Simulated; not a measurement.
# SrZrO3 (model cell, started as cubic perovskite with Zr in the octahedra): from the cell to its phonons, part 2 of 2

Wanted: vibrations and spectra of SrZrO3 (model cell, started as cubic perovskite with Zr in the octahedra); the cell is already relaxed. After the zone centre comes a 4×4×4 q mesh on a 8×8×8 k mesh.

DFT PBEsol, scalar-relativistic, plane waves, PAW; PAW set soft_1.

So far. Step 2 (Zone-centre response): Before it was imposed, the acoustic sum rule was missed by 1.5e-4 eV/Å² and the charge sum rule by 3.6e-5 e. Small misses are needed for a sound result but don't prove that mesh and cutoff are converged. The lowest optical mode is imaginary, 85.2i cm⁻¹, so the energy falls along it.

The structure was built from a prototype and need not be the compound's stable phase.

## (3) The dispersion

Stability and thermal properties need the whole zone. Linear response on a 4×4×4 q mesh gives force constants as far as a supercell of that size would, and the tensors from the zone-centre run are typed in so that the long-range dipole term is interpolated apart.

input.yaml

```yaml
crystal:
  lattice:
    - [4.1298466918, 0.0, 0.0]
    - [0.0, 4.1298466918, 0.0]
    - [0.0, 0.0, 4.1298466918]
  atoms:
    - { symbol: Sr, position: [0.0, 0.0, 0.0] }
    - { symbol: Zr, position: [0.5, 0.5, 0.5] }
    - { symbol: O, position: [0.5, 0.5, 0.0] }
    - { symbol: O, position: [0.5, 0.0, 0.5] }
    - { symbol: O, position: [0.0, 0.5, 0.5] }
kpoints:
  mp_grid: { grid: [8, 8, 8] }
hamiltonian:
  xc: pbesol
  pseudopotentials: { kind: paw, paw: { folder: soft_1 }, xc_functional: pbe }
scf:
  occupations: { method: fixed }
output:
  eigenvalues: true
phonons:
  method: dfpt
  qmesh: [4, 4, 4]
  temperatures: { t_max: 1000, t_step: 50 }
  qpath:
    path:
      - [[0.0, 0.0, 0.0], [0.0, 0.5, 0.0], [0.5, 0.5, 0.0], [0.0, 0.0, 0.0], [0.5, 0.5, 0.5], [0.0, 0.5, 0.0]]
      - [[0.5, 0.5, 0.5], [0.5, 0.5, 0.0]]
    npoints: 10
  non_analytic_term:
    high_frequency_dielectric_tensor: [[4.6311, 0.0, 0.0], [0.0, 4.6311, 0.0], [0.0, 0.0, 4.6311]]
    born_effective_charges:
      - { species: Sr, tensor: [[2.5774, 0.0, 0.0], [0.0, 2.5774, 0.0], [0.0, 0.0, 2.5774]] }
      - { species: Zr, tensor: [[6.0041, 0.0, 0.0], [0.0, 6.0041, 0.0], [0.0, 0.0, 6.0041]] }
      - { species: O, tensor: [[-1.8583, 0.0, 0.0], [0.0, -1.8583, 0.0], [0.0, 0.0, -4.8648]] }
      - { species: O, tensor: [[-1.8583, 0.0, 0.0], [0.0, -4.8648, 0.0], [0.0, 0.0, -1.8583]] }
      - { species: O, tensor: [[-4.8648, 0.0, 0.0], [0.0, -1.8583, 0.0], [0.0, 0.0, -1.8583]] }
    source: "zone-centre run at this cell"
```

The run is started by

```bash
dft run input.yaml --threads 4 --pin off --max-ram 16384MiB --backend cpu --events-out ev --progress --plain --runs-dir out
```

Numbers of over 12 decimals in the logs are rounded to 6 here.

The log of the run:

```text
[...]
Crystal: 5 atoms, lattice volume = 70.437 Å³
Basis set: ecut = 420 eV, 1357 PW (Γ), exchange–correlation on 60×60×60 points (8 copies of the dense FFT grid, shifted against one another)
Bands: 25, of which v1, the nominal top of the filled ones, is band 20 counted from 1 (19 counted from 0)
Symmetry: 48 space group operations
k-points: 35 of 512
[...]
SCF iter   1: F=—  HF=-9312.569570 eV  |F-HF|=—  |Δ(HF+E_count)|=         —  Δρ=5.72e-2  dr2=1.54e0  ethr=3.10e-3  ⟨swp⟩=5.6  Hψ=4092  notcnv=0  defer=76
[...]
SCF iter  10: F=-9312.359530 eV  HF=-9312.359530 eV  |F-HF|=1.82e-12  |Δ(HF+E_count)|=  3.09e-11  Δρ=5.50e-8  dr2=1.35e-12  ethr=1.00e-12  ⟨swp⟩=15.5  Hψ=6608  notcnv=0
SCF 1 converged in 10 iterations: F = -9312.359530 eV  dr2 = 1.35e-12
[...]
NSCF: frozen V_eff on 35 k-points
[...]
DFPT response loops at q = (0, 0, 0) (fractional): preconditioner auto → none (the input reference at scf.mixing.eps_inf says where Resta's filter doesn't serve); β = 0.50; Broyden in place of MSR1
[...]
SCF converged after 10 iterations
Free energy (F): -9312.359530 eV
[...]
Internal energy: -9312.359530 eV  (E = F + TS)
E sigma→0 (E₀):  -9312.359530 eV
Fermi energy:    9.033473 eV
[...]
--- Band table (eV; the first three rows and the last of 35) ---
  k-point 0: bands = [... 16 lower, 8.0039, 8.7720, 8.7720, 8.7720, 12.3463, 12.3463, 12.3463, 13.5476, ... 1 higher]
  k-point 1: bands = [... 16 lower, 7.8931, 8.2608, 8.7316, 8.7316, 12.4022, 12.7166, 12.7166, 13.8837, ... 1 higher]
  k-point 2: bands = [... 16 lower, 7.5184, 7.6487, 8.6749, 8.6749, 12.5489, 13.5882, 13.5882, 14.5580, ... 1 higher]
  k-point 34: bands = [... 16 lower, 5.5257, 9.0335, 9.0335, 9.0335, 15.1527, 15.1527, 15.1527, 16.4013, ... 1 higher]
--- Phonons (Γ-DFPT): 4 representative perturbations + reference (Σ response iterations 12) ---
  ASR residual: 1.432e-4 → 0.000e0 eV/Å²; symmetrization residual: 3.539e-6 eV/Å²
  ASR residual per site (eV/Å²): 1.43e-4 9.54e-5 8.52e-6 8.52e-6 8.52e-6
[...]
--- Phonons (arbitrary-q DFPT): 10 irreducible q on the 4×4×4 mesh ---
  q = [0.0000, 0.0000, 0.0000] (star 1, of the zone-centre solve; hermiticity 4.30e-7, symmetrization 1.31e-13): -85.23 -85.23 -85.23 0.00 0.00 0.00 88.16 88.16 88.16 191.57 191.57 191.57 565.36 565.36 565.36
  q = [0.0000, 0.0000, 0.2500] (star 6, 9 solved perturbations in 1560 linear systems a pass and spin channel, the states on 200 of 512 k-point pairs; hermiticity 2.25e-7, symmetrization 3.14e-14): -52.56 -52.56 48.22 48.22 112.58 122.35 146.43 146.43 171.10 197.92 197.92 373.92 561.50 561.50 771.99
[...]
q = [0.0000, 0.2500, -0.5000] (star 12, 15 solved perturbations on 200 of 512 k-point pairs; hermiticity 2.01e-7, symmetrization 9.04e-15): -106.77 -8.90 31.55 46.87 121.82 149.25 184.78 188.00 226.26 288.84 308.04 396.36 553.53 599.05 803.87
[...]
sum rule: each row above includes the acoustic sum rule's correction from the zone centre's row sums; it moved no ω² by more than (0.67 cm⁻¹)²
  mesh force constants: q→R imaginary residual 1.35e-18; ASR residual 1.432e-4 → 0.000e0 eV/Å²; symmetrization residual 2.132e-14 eV/Å²
  interpolated dispersion: 63 rows × 15 modes
  density of states and harmonic sums: on the 16×16×16 q-mesh, interpolated from the force constants of a 4×4×4 supercell (with the dipole–dipole term of supplied tensors)
  largest difference from the sums on the solved wave vectors: F 2.67e-3 eV, S 1.34e-5 and C_V 9.10e-6 eV/K
  zero-point energy: 0.238334 eV/cell   skipped modes (ω ≤ 0): 386, of them read as no rigid motion or as one in doubt: 383 (2.330e0 modes/cell left out, lowest -182.74 cm⁻¹)   left out of the sums: 1.55e-1 of the cell's modes: C_V's classical limit lies that fraction below 3 k_B per atom; for a crystal, a wire or a layer, F and S can be off by more, and a phonons.interpolated_qmesh denser along its periods is the remedy for the sampling
```

Run time: 12 min. Hardware: 4 threads of Arm Neoverse V1, shared host; peak memory 2.2 GiB; 45 min of CPU time.

This step gave:

- sum-rule residual before enforcement: 1.43e-4 eV/Å²
- lowest frequency on the path: -182.7 cm⁻¹
- highest frequency on the path or at a solved wavevector: 850.5 cm⁻¹
- lowest mode on the q mesh (acoustic modes at Γ apart): -182.7 cm⁻¹

Frequencies (cm⁻¹) solved at each irreducible wavevector; negative means imaginary. Frequencies by wavevector, by row:

| q in reciprocal lattice units | star | mode 1 | mode 2 | mode 3 | mode 4 | mode 13 | mode 14 | mode 15 |
| --- | --- | --- | --- | --- | --- | --- | --- | --- |
| 0 0 0 | 1 | -85.2 | -85.2 | -85.2 | 0 | 565.4 | 565.4 | 565.4 |
| 0 0 0.25 | 6 | -52.6 | -52.6 | 48.2 | 48.2 | 561.5 | 561.5 | 772 |
| 0 0 -0.5 | 3 | 30.7 | 30.7 | 56.6 | 56.6 | 557.2 | 557.2 | 779.2 |
| 0 0.25 0.25 | 12 | -87.8 | -39.4 | 10 | 72.9 | 557.7 | 594.3 | 793 |
| 0 0.25 -0.5 | 12 | -106.8 | -8.9 | 31.6 | 46.9 | 553.5 | 599 | 803.9 |
| 0 -0.5 -0.5 | 3 | -171.5 | -53.7 | -53.7 | 58.6 | 549.4 | 612.5 | 821.6 |
| 0.25 0.25 0.25 | 8 | -97.8 | -73.1 | -73.1 | 54 | 589.8 | 589.8 | 811.8 |
| 0.25 0.25 -0.5 | 12 | -125.1 | -91 | -69.3 | 44.5 | 585.2 | 599.1 | 823.4 |
| 0.25 -0.5 -0.5 | 6 | -177.2 | -112.7 | -112.7 | 56.6 | 586.2 | 607.3 | 837.8 |
| -0.5 -0.5 -0.5 | 1 | -182.7 | -182.7 | -182.7 | 55.6 | 601.9 | 601.9 | 850.5 |

Interpolated from a 4×4×4 q mesh, with the LO-TO term (at Γ the limit along the path; where Γ stands inside the path, tables give the limit on arrival). Phonon branches along the path, in cm⁻¹:

```
    point  branch 1  branch 2  branch 3  branch 4  branch 12  branch 13  branch 14  branch 15
        Γ       -85       -85         0         0        343        565        565        760
  halfway       -53       -53        48        48        374        562        562        772
        X        31        31        57        57        408        557        557        779
  halfway      -107        -9        32        47        396        554        599        804
        M      -172       -54       -54        59        372        549        612        822
  halfway       -88       -39        10        73        375        558        594        793
        Γ       -85       -85         0         0        343        565        565        760
  halfway       -98       -73       -73        54        372        590        590        812
        R      -183      -183      -183        56        352        602        602        850
  halfway      -125       -91       -69        44        385        585        599        823
        X        31        31        57        57        408        557        557        779
jump to R      -183      -183      -183        56        352        602        602        850
  halfway      -177      -113      -113        57        362        586        607        838
        M      -172       -54       -54        59        372        549        612        822
```

Tetrahedra on a 16×16×16 mesh, mean over bins of 10 cm-1. Interpolated from a 4×4×4 q mesh. The phonon density of states by wavenumber; read off at these points:

wavenumber (cm⁻¹), phonon density of states (1/cm⁻¹/cell) and a bar:
```
     -185     0.0003 
     -155     0.0099 #####
     -125     0.0095 #####
     -105     0.0097 #####
      -75     0.0188 #########
      -45     0.0242 ############
      -15     0.0080 ####
       15     0.0084 ####
       35     0.0142 #######
       55     0.0613 ##############################
       65     0.0420 #####################
       95     0.0265 #############
      125     0.0241 ############
      155     0.0188 #########
      165     0.0379 ###################
      185     0.0207 ##########
      205     0.0236 ############
      235     0.0304 ###############
      265     0.0263 #############
      295     0.0236 ############
      325     0.0177 #########
      345     0.0209 ##########
      375     0.0327 ################
      405     0.0049 ##
      435     0.0000 
      465     0.0000 
      485     0.0000 
      515     0.0000 
      545     0.0001 
      565     0.0445 ######################
      575     0.0298 ###############
      605     0.0382 ###################
      635     0.0000 
      655     0.0000 
      685     0.0000 
      715     0.0000 
      745     0.0000 
      775     0.0080 ####
      795     0.0135 #######
      825     0.0149 #######
      855     0.0001
```

The partial phonon density of states has structure finer than the step of the table below, so its rows give means over 25 cm⁻¹, whole bins alone (the curve runs from -190 to 885 cm⁻¹). Peaks (cm⁻¹: height): O -136.4: 0.0121, -95.8: 0.0137, 59.8: 0.0144, 242.5: 0.0175, 377.8: 0.0198, 567.3: 0.0346, 817.6: 0.0157; Sr -48.4: 0.0185, 53.1: 0.0399; Zr 66.6: 0.00485, 188.4: 0.0138, 229.0: 0.0122, 269.6: 0.012, 384.6: 0.00836.

Phonopy on the run's constants, 13x13x13 mesh, Gaussian sigma 7.7 cm-1. Interpolated from a 4×4×4 q mesh. Table of partial phonon density of states by wavenumber; means over each step; values in 1/cm⁻¹/cell:

| wavenumber (cm⁻¹) | O | Sr | Zr |
| --- | --- | --- | --- |
| -175 | 0.00579 | 6.2e-6 | 1.3e-5 |
| -150 | 0.00976 | 5.8e-5 | 5.1e-5 |
| -125 | 0.00878 | 1.7e-4 | 8.6e-5 |
| -100 | 0.0105 | 0.00134 | 1.2e-4 |
| -75 | 0.00919 | 0.00679 | 1.3e-4 |
| -50 | 0.00873 | 0.0167 | 1.9e-4 |
| -25 | 0.00453 | 0.00918 | 1.3e-4 |
| 0 | 0.00105 | 0.00296 | 8.1e-5 |
| 25 | 0.00214 | 0.0106 | 4.5e-4 |
| 50 | 0.0101 | 0.0329 | 0.00305 |
| 75 | 0.0121 | 0.0160 | 0.00388 |
| 100 | 0.0122 | 0.00863 | 0.00459 |
| 125 | 0.0104 | 0.00333 | 0.00715 |
| 150 | 0.0131 | 0.00152 | 0.00988 |
| 175 | 0.0127 | 9.9e-4 | 0.0114 |
| 200 | 0.0118 | 0.00128 | 0.0101 |
| 225 | 0.0164 | 0.00127 | 0.0109 |
| 250 | 0.0150 | 0.00115 | 0.00970 |
| 275 | 0.0131 | 0.00112 | 0.0110 |
| 300 | 0.0111 | 0.00109 | 0.0101 |
| 325 | 0.0103 | 0.00118 | 0.00705 |
| 350 | 0.0103 | 8.8e-4 | 0.00554 |
| 375 | 0.0164 | 5.5e-4 | 0.00655 |
| 400 | 0.00712 | 2.0e-4 | 0.00459 |
| 425 | 2.3e-4 | 2.4e-6 | 2.1e-4 |
| 450 | 0 | 0 | 0 |
| 475 | 0 | 0 | 0 |
| 500 | 0 | 0 | 0 |
| 525 | 2.2e-4 | 0 | 8.7e-6 |
| 550 | 0.0154 | 2.2e-6 | 5.7e-4 |
| 575 | 0.0310 | 8.7e-6 | 8.5e-4 |
| 600 | 0.0277 | 0 | 2.8e-4 |
| 625 | 0.00396 | 0 | 1.7e-5 |
| 650 | 2.5e-6 | 0 | 0 |
| 675 | 0 | 0 | 0 |
| 700 | 0 | 0 | 0 |
| 725 | 1.1e-6 | 0 | 2.2e-7 |
| 750 | 8.1e-4 | 6.0e-6 | 8.2e-5 |
| 775 | 0.00793 | 5.4e-5 | 4.3e-4 |
| 800 | 0.0136 | 5.1e-5 | 4.3e-4 |
| 825 | 0.0129 | 1.9e-5 | 2.5e-4 |
| 850 | 0.00331 | 8.0e-8 | 3.9e-5 |

Symmetry leaves 10 wavevectors to solve. The lowest mode among them, the acoustic zeros apart, lies at q = (-0.5, -0.5, -0.5) and is imaginary, 182.7i cm⁻¹, so the energy falls along it.

## (4) Outcome

- space group (within 0.01 Å): Pm-3m
- volume per atom: 14.1 Å³
- gap on the k-mesh: 3.31 eV
- highest optical mode at the zone centre (no LO-TO term): 565 cm⁻¹
- top of the zone-centre spectrum with the field: 760 cm⁻¹
- lowest optical zone-centre mode: -85.2 cm⁻¹
- mean high-frequency dielectric constant: 4.63
- largest Born charge (third of the trace): 6.00 e
- lowest mode on the q mesh (acoustic modes at Γ apart): -183 cm⁻¹
- highest frequency on the path or at a solved wavevector: 851 cm⁻¹
- imaginary modes on the 4×4×4 q mesh: yes

Modes are clearly imaginary (beyond 10i cm⁻¹) at 9 of the 10 irreducible wavevectors, most at q = (-0.5, -0.5, -0.5) (182.7i cm⁻¹), so this structure is not a minimum of the energy. Without the field, the optical modes at Γ span -85 to 565 cm⁻¹ (negative means imaginary). The highest mode in this list at Γ, 565.4 cm⁻¹, is mostly motion of O (96 % of the kinetic energy). With the macroscopic field of the longitudinal modes the top of the zone-centre spectrum lies at 760 cm⁻¹, against 565 cm⁻¹ without it. Among the real modes, the strongest infrared line is at 565 cm⁻¹. The PAW files were made for PBE and serve the other functionals too. The starting cell was built on a prototype and not taken from a measurement, so the phase need not exist. These are harmonic frequencies at zero temperature: anharmonic shifts, linewidths and thermal expansion are left out.

[Logs are printed without paths, hosts, clocks, repeated set-up lines and the standing remarks that a program may print on its own settings, such as how far it seeks lower states.]

[Hosts, paths, dates, database ids (printed as entryN), source tags and the programs' standing remarks are cut or masked in the printed files.]
